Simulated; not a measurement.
Entries from a set of simulations; values are calculated unless marked as measured. Some values are withheld and marked by numbers in brackets.

Honeycomb GeSe monolayer in a perpendicular field. The cell holds 2 atoms: 1 Se and 1 Ge. Cell: a = 3.620 Å, b = 3.620 Å, c = 19.429 Å, α = 90.0°, β = 90.0°, γ = 120.0°. Vacuum lies along c. The calculation used plane-wave DFT, r2SCAN-D4, built-in PAW (and 10 further levels or steps), with cutoff 500 eV, 18×18×1 k-mesh, smearing width 0.05 eV, 1 layers, stack honeycomb GeSe monolayer, PAW set soft 2 in one of its runs. The gap without field is 2.64 eV, the ionisation energy, upper face is 5.95 eV and the electron affinity, upper face is 3.31 eV. The step between the vacuum levels is [1]. The equivalent conductor thickness, atoms held is 3.92 Å. The equivalent conductor thickness, LDA is 3.98 Å and the equivalent conductor thickness, PBE is 3.98 Å. The equivalent conductor thickness, r2SCAN is 3.92 Å. The equivalent conductor thickness, HSE06 is 3.94 Å. It took 16 runs, 3.5 min in all on 4 threads of Arm Neoverse V1, shared host (the runs of this entry). The program's warnings: xc potential rough in thin density. Across the functionals the thickness runs from 3.92 to 3.98 Å; those runs use a coarser k-mesh, so they are to be compared with each other. Semilocal functionals give gaps that are too small, and excitons are not included. Spin-orbit coupling is left out.

Fill in the bracketed values.

[1] step between the vacuum levels (honeycomb GeSe monolayer): -0.330 eV. The two faces differ: the vacuum level above lies 0.33 eV lower than the one below.

[Hosts, paths, dates, database ids (printed as entryN), source tags and the programs' standing remarks are cut or masked in the printed files.]

[Maps of the electrostatic potential energy from the program leave out the sawtooth potential of an applied field or a dipole correction, so their vacuum need not be flat; planar profiles and work functions include it.]
